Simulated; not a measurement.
# 1T-MnBr2 bilayer (AA) in a perpendicular field, part 2 of 4

Wanted: the out-of-plane response of the 1T-MnBr2 bilayer (AA). A positive field points along +c.

Plane-wave DFT, PBE-D3(BJ), built-in PAW.

So far. Step 2 (Relaxing the slab): The lattice constant a goes from 3.534 to 3.820 Å.

## (3) Atoms held, field 0

A sawtooth potential applies the field, turning back in the middle of the vacuum. With the dipole correction the typed value is the field outside the slab. The induced dipole is small, so the SCF threshold is tight.

The cell differs from the one that the last finished run ended in (c 49.553 → 27.271 Å).

File input.yaml:

```yaml
crystal:
  lattice:
    - [3.8197651982, 0.0, 0.0]
    - [-1.9098825991, 3.3080136982, 0.0]
    - [0.0, 0.0, 27.270666473]
  atoms:
    - { symbol: Br, position: [0.6666666667, 0.3333333333, 0.3300249376], spin: 0.11 }
    - { symbol: Mn, position: [0.0, 0.0, 0.3859313136], spin: 4.41 }
    - { symbol: Br, position: [0.3333333333, 0.6666666667, 0.44160976], spin: 0.11 }
    - { symbol: Br, position: [0.6666666667, 0.3333333333, 0.5583902305], spin: -0.11 }
    - { symbol: Mn, position: [0.0, 0.0, 0.6140686839], spin: -4.41 }
    - { symbol: Br, position: [0.3333333333, 0.6666666667, 0.6699750624], spin: -0.11 }
magnetization:
  spin_polarized: true
kpoints:
  mp_grid: { grid: [18, 18, 1] }
  band_path:
    path: [[0, 0, 0], [0.5, 0, 0], [0.33333333, 0.33333333, 0], [0, 0, 0]]
    npoints: 16
hamiltonian:
  xc: pbe
  dispersion: d3bj
scf:
  occupations: { method: fermi_dirac, width: 0.05 }
  convergence: { dr2_threshold: 1.0e-10 }
efield:
  axis: 3
  dipole_correction: true
  ramp_position: 0.97
  ramp_width: 0.06
  amplitude: 0
output:
  dos: { projected: true, e_range: [-6, 5] }
  bader: true
  write_potential: true
  write_density: true
  volumetric_format: npy
  elf: true
```

Started as:

```bash
$ dft run input.yaml --threads 4 --pin off --max-ram 12288MiB --backend cpu --events-out ev --progress --plain --runs-dir out
```

Numbers of over 12 decimals in the logs are rounded to 6 here.

What it wrote:

```text
[...]
Crystal: 6 atoms, lattice volume = 344.588 Å³
Basis set: ecut = 420 eV, 6763 PW (Γ)
Bands: 41, of which v1, the nominal top of the filled ones, is band 29 counted from 1 (28 counted from 0)
Symmetry: 6 space group operations
k-points: 37 of 324 (time reversal used)
[...]
Starting moments: Σ|m| = 9.26 μB on 6 of 6 sites
[...]
SCF iter   1: F=—  HF=-18934.525474 eV  |F-HF|=—  |Δ(HF+E_count)|=         —  Δρ=1.73e-2 (↑1.73e-2 ↓1.73e-2)  dr2=9.90e-1  dr2_m=6.38e-1  M=-0.000 μB ∫|m|=9.975 μB  β_m=0.30  ethr=1.71e-3  p=0.000 e·Å  D=3.74e-14 V/Å  ΔV_dip=-0.00 eV  dr2_dipole=6.49e-11  V_vac-E_F(+/−)=5.07/5.07 eV  ⟨swp⟩=1.9  Hψ=20427  notcnv=0
[...]
efield: sawtooth ramp at fractional position 0.9700 (set: `efield.ramp_position`, or a place that a band, a saddle search or an elastic batch's reference lends), width 0.0600; the density the first Hamiltonian is built on has a dipole p = 0.000 e·Å; the dipole correction subtracts the counter field D = 3.74e-14 V/Å, which shifts the + side's vacuum level by -0.00 eV against the − side's; the planar-averaged density in the ramp window peaks in size at 3.3e-8 e/Å³
[...]
SCF iter   2: F=—  HF=-18935.458474 eV  |F-HF|=—  |Δ(HF+E_count)|=   9.33e-1  Δρ=1.04e-2 (↑1.04e-2 ↓1.04e-2)  dr2=3.29e-1  dr2_m=2.51e-1  M=-0.000 μB ∫|m|=9.976 μB  β_m=0.50  ethr=1.71e-3  p=0.000 e·Å  D=8.55e-7 V/Å  ΔV_dip=-0.00 eV  dr2_dipole=7.65e-11  V_vac-E_F(+/−)=4.94/4.94 eV  ⟨swp⟩=2.9  Hψ=4558  notcnv=0
density mixer auto → msr1: gapped (density of states about μ 0.19 of a free-electron gas's, 58 screened modes)
SCF iter   3: F=—  HF=-18936.507313 eV  |F-HF|=—  |Δ(HF+E_count)|=    1.05e0  Δρ=2.94e-3 (↑2.94e-3 ↓2.94e-3)  dr2=3.33e-2  dr2_m=1.71e-2  M=-0.000 μB ∫|m|=9.977 μB  β_m=0.58  ethr=5.68e-4  p=-0.000 e·Å  D=-3.52e-6 V/Å  ΔV_dip=0.00 eV  dr2_dipole=1.89e-10  V_vac-E_F(+/−)=5.13/5.13 eV  ⟨swp⟩=2.1  Hψ=5365  notcnv=0  defer=434
[...]
SCF iter  12: F=-18936.599569 eV  HF=-18936.599569 eV  |F-HF|=3.64e-11  |Δ(HF+E_count)|=  1.49e-10  Δρ=2.53e-8 (↑2.52e-8 ↓2.53e-8)  dr2=9.70e-12  dr2_m=4.88e-13  M=-0.000 μB ∫|m|=9.978 μB  ethr=1.00e-12  p=0.000 e·Å  D=9.04e-9 V/Å  ΔV_dip=-0.00 eV  dr2_dipole=4.55e-16  V_vac-E_F(+/−)=5.17/5.17 eV  ⟨swp⟩=11.2  Hψ=13438  notcnv=0
SCF 1 converged in 12 iterations: F = -18936.599569 eV  dr2 = 9.70e-12
[...]
NSCF: frozen V_eff on 49 k-points
efield: sawtooth ramp at fractional position 0.9700 (kept from the solve that this one continues, or follows in the run), width 0.0600; the density the first Hamiltonian is built on has a dipole p = 0.000 e·Å; the dipole correction subtracts the counter field D = 9.04e-9 V/Å, which shifts the + side's vacuum level by -0.00 eV against the − side's; the planar-averaged density in the ramp window peaks in size at 5.3e-8 e/Å³
SCF converged after 12 iterations
Magnetization: -0.0000 μB (29.0000 up, 29.0000 down)
Absolute magnetization: 9.9760 μB (∫|ρ↑−ρ↓|, with the PAW one-centre terms)
[...]
Per-site moments (μB) at R_I (Å): [(0.111496, 1.105927), (4.408338, 1.104471), (0.109930, 1.104471), (-0.109931, 1.104471), (-4.408338, 1.104471), (-0.111496, 1.105927)]
Free energy (F): -18936.599569 eV
[...]
Internal energy: -18936.599569 eV  (E = F + TS)
E sigma→0 (E₀):  -18936.599569 eV
Entropy (-TS):   -0.000000 eV (-0.000 meV/atom)
Fermi energy:    -0.110828 eV
Dipole field:    D = 0.000000 V/Å  (p = 0.000000 e·Å, saw-weighted, corrected)
Work function:   Φ+ = 5.1700 eV   Φ− = 5.1700 eV
Levels:          The Fermi level and band energies are counted from a zero that moves with the ramp; work functions are not
[...]
--- Band table (eV; the first three rows and the last of 74) ---
  k-point 0 ↑: bands = [... 25 lower, -2.2250, -2.2250, -0.8347, -0.8347, 0.9681, 0.9681, 1.1241, 2.0115, ... 8 higher]
  k-point 1 ↑: bands = [... 25 lower, -2.2928, -2.2563, -0.9250, -0.8508, 0.9692, 0.9964, 1.1520, 1.9504, ... 8 higher]
  k-point 2 ↑: bands = [... 25 lower, -2.3151, -2.2502, -1.1378, -0.8914, 0.9499, 1.0721, 1.2295, 1.8355, ... 8 higher]
  k-point 36 ↓: bands = [... 25 lower, -2.6117, -2.6069, -1.3021, -1.2777, 1.2242, 1.3878, 1.3886, 1.9749, ... 8 higher]
--- Bader charges: 6 sites ---
  site symbol  charge [e]  shift [e]    m [muB]
     0     Br     -0.6106     0.0007     0.2196
     1     Mn      1.2199     0.0013     4.5565
     2     Br     -0.6093     0.0007     0.2116
     3     Br     -0.6093     0.0007    -0.2116
     4     Mn      1.2199     0.0013    -4.5564
     5     Br     -0.6106     0.0007    -0.2196
  estimated error of the sums over rays = 2.9e-4 e
```

Run time: 71 s. Hardware: 4 threads of Arm Neoverse V1, shared host; peak memory 1.4 GiB; 4.6 min of CPU time.

Numbers from this step:

```
dipole along the normal           : 5.88e-8 e·Å
gap along the path                : 1.458 eV
ionisation energy, upper face     : 5.894 eV
electron affinity, upper face     : 4.436 eV
gap, the smaller of path and mesh : 1.458 eV
```

Running mean over a fixed 2.7 Å (it still follows the layers) of the planar mean; the ramp of the sawtooth is left out. Table of electron's electrostatic potential energy less the Fermi level by z:

| z (Å) | electron's electrostatic potential energy less the Fermi level (eV) |
| --- | --- |
| 3.5 | 5.17 |
| 4.0 | 5.17 |
| 4.5 | 5.17 |
| 5.0 | 5.17 |
| 5.5 | 5.16 |
| 6.0 | 5.14 |
| 6.5 | 5.04 |
| 7.0 | 4.50 |
| 7.5 | 2.58 |
| 8.0 | -0.0211 |
| 8.5 | -1.92 |
| 9.0 | -3.84 |
| 9.5 | -5.88 |
| 10.0 | -6.38 |
| 10.5 | -6.03 |
| 11.0 | -6.36 |
| 11.5 | -6.06 |
| 12.0 | -4.10 |
| 12.5 | -2.17 |
| 13.0 | -0.585 |
| 13.5 | 0.788 |
| 14.0 | 0.316 |
| 14.5 | -1.37 |
| 15.0 | -2.97 |
| 15.5 | -5.08 |
| 16.0 | -6.45 |
| 16.5 | -6.14 |
| 17.0 | -6.13 |
| 17.5 | -6.42 |
| 18.0 | -5.01 |
| 18.5 | -2.88 |
| 19.0 | -1.16 |
| 19.5 | 1.15 |
| 20.0 | 3.64 |
| 20.5 | 4.85 |
| 21.0 | 5.11 |
| 21.5 | 5.16 |
| 22.0 | 5.17 |
| 22.5 | 5.17 |
| 23.0 | 5.17 |
| 23.5 | 5.17 |
| 24.0 | 5.17 |

The density of states has structure finer than the step of the table below, so its rows give means over 0.25 eV, whole bins alone (the curve runs from -6 to 2.71 eV). Peaks (eV: height): total -5.010: 26.2, -4.320: 24.1, -3.630: 21.7, -2.880: 19.8, -2.800: 17.0, 1.610: 24.2, 2.050: 16.1; up = down -5.010: 13.1, -4.320: 12.1, -3.630: 10.8, -2.880: 9.88, -2.800: 8.50, 1.610: 12.1, 2.050: 8.05.

The density of states by energy, zero at the Fermi level of the run, which the smearing sets inside the gap; means over each step; values in states/eV a cell:

| energy (eV) | total | up = down |
| --- | --- | --- |
| -5.75 | 1.80 | 0.901 |
| -5.50 | 4.06 | 2.03 |
| -5.25 | 4.08 | 2.04 |
| -5.00 | 10.2 | 5.08 |
| -4.75 | 5.61 | 2.80 |
| -4.50 | 5.90 | 2.95 |
| -4.25 | 12.2 | 6.08 |
| -4.00 | 4.36 | 2.18 |
| -3.75 | 7.88 | 3.94 |
| -3.50 | 9.23 | 4.62 |
| -3.25 | 12.0 | 6.02 |
| -3.00 | 11.8 | 5.91 |
| -2.75 | 13.6 | 6.78 |
| -2.50 | 9.41 | 4.70 |
| -2.25 | 8.22 | 4.11 |
| -2.00 | 0.418 | 0.209 |
| -1.75 | 0 | 0 |
| -1.50 | 0 | 0 |
| -1.25 | 5.53 | 2.76 |
| -1.00 | 8.95 | 4.48 |
| -0.75 | 1.52 | 0.761 |
| -0.50 | 0 | 0 |
| -0.25 | 0 | 0 |
| 0.00 | 0 | 0 |
| 0.25 | 0 | 0 |
| 0.50 | 0 | 0 |
| 0.75 | 1.49 | 0.743 |
| 1.00 | 4.69 | 2.34 |
| 1.25 | 4.98 | 2.49 |
| 1.50 | 12.2 | 6.10 |
| 1.75 | 0.889 | 0.444 |
| 2.00 | 9.63 | 4.81 |
| 2.25 | 5.35 | 2.67 |
| 2.50 | 0.0184 | 0.00918 |

Projected DOS per atom over height of the atomic layer and energy from the Fermi level. Layers: Br Mn Br Br Mn Br from below.

Values in states/eV, 22 rows by 6 columns, each cell a mean:
```
0.01 0.07 0.01 0.01 0.07 0.01
0.36 3.59 0.36 0.36 3.59 0.36
0.07 2.49 0.07 0.07 2.49 0.07
0.06 3.23 0.06 0.06 3.23 0.06
0.03 1.87 0.03 0.03 1.87 0.03
0.00 0.01 0.00 0.00 0.01 0.00
0.00 0.00 0.00 0.00 0.00 0.00
0.00 0.00 0.00 0.00 0.00 0.00
0.10 0.13 0.10 0.10 0.13 0.10
1.12 1.86 1.13 1.13 1.86 1.12
0.14 0.28 0.15 0.15 0.28 0.14
0.00 0.00 0.00 0.00 0.00 0.00
0.90 1.30 0.90 0.90 1.30 0.90
1.24 3.09 1.21 1.21 3.09 1.24
2.06 2.17 1.88 1.88 2.17 2.06
2.02 1.00 1.96 1.96 1.00 2.02
1.14 0.58 1.14 1.14 0.58 1.14
1.62 2.04 1.51 1.51 2.04 1.62
1.27 0.59 1.13 1.13 0.59 1.27
1.41 0.69 1.67 1.67 0.69 1.41
0.75 0.54 0.94 0.94 0.54 0.75
0.22 0.20 0.27 0.27 0.20 0.22
```
Columns: height of the atomic layer (Å) from 9 to 18.3 (not evenly spaced); rows upwards: energy from the Fermi level (eV) from -5.96 to 2.68.

Projected DOS per atom, spin up over height of the atomic layer and energy from the Fermi level. Layers: Br Mn Br Br Mn Br from below.

Ten even steps from '_' (0.00 states/eV) to '@' (3.58 states/eV), each cell a mean:
```
____________
________@@__
________**__
________@@__
________++__
____________
____________
____________
____________
--++--______
____________
____________
..--..______
..%%..::__::
..==..==..==
..::..--__--
........__..
--++--____..
....__::__::
::..::::__..
......______
____________
```
Columns: height of the atomic layer (Å) from 9 to 18.3 (not evenly spaced); rows upwards: energy from the Fermi level (eV) from -5.96 to 2.68.

Projected DOS per atom, spin down over height of the atomic layer and energy from the Fermi level. Layers: Br Mn Br Br Mn Br from below.

Ten even steps from '0' (0.00 states/eV) to '9' (3.58 states/eV), each cell a mean:
```
000000
090000
060000
090000
050000
000000
000000
000000
000000
000353
000000
000000
000131
202181
414141
303121
101111
100353
202011
102212
000111
000000
```
Columns: height of the atomic layer (Å) from 9 to 18.3 (not evenly spaced); rows upwards: energy from the Fermi level (eV) from -5.96 to 2.68.

Deep bands are left out, so band numbers here count from the lowest band kept and differ from the log's. Electronic bands along the path, in eV, zero at the Fermi level of the run, which the smearing sets inside the gap; # counts the bands kept:

| point | up #16 | up #17 | up #18 | up #19 | down #16 | down #17 | down #18 | down #19 |
| --- | --- | --- | --- | --- | --- | --- | --- | --- |
| Γ | -0.72 | -0.72 | 1.08 | 1.08 | -0.72 | -0.72 | 1.08 | 1.08 |
| halfway | -1.31 | -0.87 | 0.92 | 1.42 | -1.31 | -0.87 | 0.92 | 1.42 |
| M | -0.97 | -0.86 | 0.73 | 1.55 | -0.97 | -0.86 | 0.73 | 1.55 |
| halfway | -1.14 | -1.02 | 1.05 | 1.54 | -1.14 | -1.02 | 1.05 | 1.54 |
| K | -1.19 | -1.17 | 1.33 | 1.50 | -1.19 | -1.17 | 1.33 | 1.50 |
| halfway | -1.17 | -1.13 | 1.18 | 1.24 | -1.17 | -1.13 | 1.18 | 1.24 |
| Γ | -0.72 | -0.72 | 1.08 | 1.08 | -0.72 | -0.72 | 1.08 | 1.08 |

Spin density in the ca plane at fractional y = 0.000, with atoms of Mn within 0.2 Å of it.

Ten even steps from '0' (-7.4 e/Å³) to '9' (7.6 e/Å³), each cell a mean:
```
44444444444444444444445687554444444444443124
44444444444444444444445555544444444444444444
44444444444444444444444454444444444444444444
44444444444444444444444444444444444444444444
44444444444444444444444444444444444444444444
44444444444444444444444444444444444444444444
44444444444444444444444444444444444444444444
44444444444444444444444555444444444444444444
44444444444444444444445565544444444444444334
44444444444444444444445697554444444444442014
```
Columns run along c (16.0 Å, from fractional 0.06 to 0.65 of the cell), rows up along a (3.8 Å). Atoms in or near the plane, at fractional coordinates: Mn at (0.39, 0.00), Mn at (0.61, 0.00).

Valence density in the ca plane at fractional y = 0.000, with atoms of Mn within 0.2 Å of it. It is the smooth field of the valence electrons, not physical close to the nuclei.

Ten steps, logarithmic in the rise over the least value, from '0' (0 e/Å³) to '9' (24 e/Å³), each cell a mean:
```
00000000000000000000013798410000000000137984
00000000000000000000011454210000000000114542
00000000000000000000111111111100000001111111
00000000000000000001111000111110000011110001
00000000000000000011211000112110000112110001
00000000000000000011111000111110000111110001
00000000000000000001111111111100000011111111
00000000000000000000011232110000000000112321
00000000000000000000012576310000000000126763
00000000000000000000014898510000000000148985
```
Columns run along c (16.0 Å, from fractional 0.06 to 0.65 of the cell), rows up along a (3.8 Å). Atoms in or near the plane, at fractional coordinates: Mn at (0.39, 0.00), Mn at (0.61, 0.00).

Electrostatic potential energy in the ca plane at fractional y = 0.000, with atoms of Mn within 0.2 Å of it. With pseudopotentials it is smooth inside the atoms' cores, unlike the true potential.

Ten even steps from '0' (-44 eV) to '9' (5 eV), each cell a mean:
```
99999999999999999999984000379999999999840003
99999999999999999999987413689999999999874236
99999999999999999999998877899999999999988778
99999999999999999999889999998999999998899999
99999999999999999998889999988899999988899999
99999999999999999998889999988899999988899999
99999999999999999999999888899999999999998888
99999999999999999999998656789999999999986567
99999999999999999999986100489999999999861004
99999999999999999999984000279999999999830002
```
Columns run along c (16.0 Å, from fractional 0.06 to 0.65 of the cell; values clipped at the 3rd and 97th percentile), rows up along a (3.8 Å). Atoms in or near the plane, at fractional coordinates: Mn at (0.39, 0.00), Mn at (0.61, 0.00).

The gap is 1.46 eV, with the valence edge 5.89 eV and the conduction edge 4.44 eV under the upper vacuum level.

## (4) Atoms held, field 0.05 V/Å

input.yaml: that of step 3 with these lines changed.

```diff
@@ -30,6 +30,4 @@
   ramp_width: 0.06
-  amplitude: 0
+  amplitude: 0.05
 output:
-  dos: { projected: true, e_range: [-6, 5] }
-  bader: true
   write_potential: true
@@ -37,2 +35 @@
   volumetric_format: npy
-  elf: true
```

What it wrote:

```text
[...]
Crystal: 6 atoms, lattice volume = 344.588 Å³
Basis set: ecut = 420 eV, 6763 PW (Γ)
Bands: 41, of which v1, the nominal top of the filled ones, is band 29 counted from 1 (28 counted from 0)
Symmetry: 6 space group operations
k-points: 37 of 324 (time reversal used)
[...]
Starting moments: Σ|m| = 9.26 μB on 6 of 6 sites
[...]
k-point 1 ↑: bands = [... 25 lower, -2.2904, -2.2185, -0.9655, -0.8914, 1.0095, 1.0367, 1.1922, 1.9901, ... 8 higher]
  k-point 2 ↑: bands = [... 25 lower, -2.3048, -2.2669, -1.1778, -0.9320, 0.9901, 1.1124, 1.2697, 1.8753, ... 8 higher]
  k-point 36 ↓: bands = [... 25 lower, -2.5726, -2.5668, -1.2625, -1.2372, 1.1838, 1.3471, 1.3486, 1.9338, ... 8 higher]
[key lines of the parts left out:]
SCF converged after 14 iterations
Magnetization: 0.0000 μB (29.0000 up, 29.0000 down)
Free energy (F): -18936.600375 eV
Fermi energy:    -0.110809 eV
Dipole field:    D = 0.016917 V/Å  (p = 0.032216 e·Å, saw-weighted, corrected)
```

The job ended after 70 s (4 threads; peak memory 1.4 GiB; 4.3 min of CPU time).

The dipole is 0.0322 e·Å, and the gap 1.377 eV.

## (5) Single point, field -0.05 V/Å

input.yaml: that of step 4 with these lines changed.

```diff
@@ -30,3 +30,3 @@
   ramp_width: 0.06
-  amplitude: 0.05
+  amplitude: -0.05
 output:
```

What it wrote:

```text
[...]
Crystal: 6 atoms, lattice volume = 344.588 Å³
Basis set: ecut = 420 eV, 6763 PW (Γ)
Bands: 41, of which v1, the nominal top of the filled ones, is band 29 counted from 1 (28 counted from 0)
Symmetry: 6 space group operations
k-points: 37 of 324 (time reversal used)
[...]
Starting moments: Σ|m| = 9.26 μB on 6 of 6 sites
[...]
k-point 1 ↑: bands = [... 25 lower, -2.2819, -2.2695, -0.8845, -0.8103, 0.9289, 0.9561, 1.1116, 1.9104, ... 8 higher]
  k-point 2 ↑: bands = [... 25 lower, -2.2867, -2.2277, -1.0979, -0.8508, 0.9095, 1.0318, 1.1891, 1.7954, ... 8 higher]
  k-point 36 ↓: bands = [... 25 lower, -2.6508, -2.6471, -1.3417, -1.3183, 1.2644, 1.4283, 1.4286, 2.0160, ... 8 higher]
[key lines of the parts left out:]
SCF converged after 14 iterations
Magnetization: -0.0000 μB (29.0000 up, 29.0000 down)
Free energy (F): -18936.600375 eV
Fermi energy:    -0.110809 eV
Dipole field:    D = -0.016917 V/Å  (p = -0.032216 e·Å, saw-weighted, corrected)
```

Wall time 68 s (4 threads); peak memory 1.4 GiB.

The dipole is -0.0322 e·Å, and the gap 1.377 eV.

## (6) Atoms held, field 0.1 V/Å

input.yaml: that of step 5 with these lines changed.

```diff
@@ -28,5 +28,5 @@
   dipole_correction: true
-  ramp_position: 0.97
-  ramp_width: 0.06
-  amplitude: -0.05
+  ramp_position: 0.9597
+  ramp_width: 0.0807
+  amplitude: 0.1
 output:
```

What it wrote:

```text
[...]
Crystal: 6 atoms, lattice volume = 344.588 Å³
Basis set: ecut = 420 eV, 6763 PW (Γ)
Bands: 41, of which v1, the nominal top of the filled ones, is band 29 counted from 1 (28 counted from 0)
Symmetry: 6 space group operations
k-points: 37 of 324 (time reversal used)
[...]
Starting moments: Σ|m| = 9.26 μB on 6 of 6 sites
[...]
k-point 1 ↑: bands = [... 25 lower, -2.2596, -2.1787, -1.0061, -0.9322, 1.0495, 1.0767, 1.2322, 2.0293, ... 8 higher]
  k-point 2 ↑: bands = [... 25 lower, -2.2765, -2.2697, -1.2178, -0.9727, 1.0301, 1.1524, 1.3097, 1.9146, ... 8 higher]
  k-point 36 ↓: bands = [... 25 lower, -2.5336, -2.5267, -1.2232, -1.1968, 1.1431, 1.3061, 1.3083, 1.8924, ... 8 higher]
[key lines of the parts left out:]
SCF converged after 15 iterations
Magnetization: 0.0000 μB (29.0000 up, 29.0000 down)
Free energy (F): -18936.602791 eV
Fermi energy:    -0.110932 eV
Dipole field:    D = 0.033839 V/Å  (p = 0.064440 e·Å, saw-weighted, corrected)
```

Elapsed: 69 s, on 4 threads; peak memory 1.4 GiB; 4.4 min of CPU time.

The dipole is 0.0644 e·Å, and the gap 1.296 eV.

## (7) Atoms held, field 0.2 V/Å

input.yaml: that of step 6 with these lines changed.

```diff
@@ -30,3 +30,3 @@
   ramp_width: 0.0807
-  amplitude: 0.1
+  amplitude: 0.2
 output:
```

What it wrote:

```text
[...]
Crystal: 6 atoms, lattice volume = 344.588 Å³
Basis set: ecut = 420 eV, 6763 PW (Γ)
Bands: 41, of which v1, the nominal top of the filled ones, is band 29 counted from 1 (28 counted from 0)
Symmetry: 6 space group operations
k-points: 37 of 324 (time reversal used)
[...]
Starting moments: Σ|m| = 9.26 μB on 6 of 6 sites
[...]
k-point 1 ↑: bands = [... 25 lower, -2.1834, -2.0976, -1.0872, -1.0136, 1.1289, 1.1561, 1.3115, 2.1056, ... 8 higher]
  k-point 2 ↑: bands = [... 25 lower, -2.2722, -2.1903, -1.2973, -1.0541, 1.1095, 1.2318, 1.3890, 1.9922, ... 8 higher]
  k-point 36 ↓: bands = [... 25 lower, -2.4560, -2.4468, -1.1449, -1.1164, 1.0618, 1.2241, 1.2276, 1.8094, ... 8 higher]
[key lines of the parts left out:]
SCF converged after 15 iterations
Magnetization: 0.0000 μB (29.0000 up, 29.0000 down)
Free energy (F): -18936.612458 eV
Fermi energy:    -0.111420 eV
Dipole field:    D = 0.067697 V/Å  (p = 0.128917 e·Å, saw-weighted, corrected)
```

Run time: 70 s. Hardware: 4 threads; peak memory 1.4 GiB; 4.5 min of CPU time.

The dipole is 0.129 e·Å, and the gap 1.134 eV.

(Continued in part 3 of 4.)

[Logs are printed without paths, hosts, clocks, repeated set-up lines and the standing remarks that a program may print on its own settings, such as how far it seeks lower states.]

[Hosts, paths, dates, database ids (printed as entryN), source tags and the programs' standing remarks are cut or masked in the printed files.]

[Maps of the electrostatic potential energy from the program leave out the sawtooth potential of an applied field or a dipole correction, so their vacuum need not be flat; planar profiles and work functions include it.]
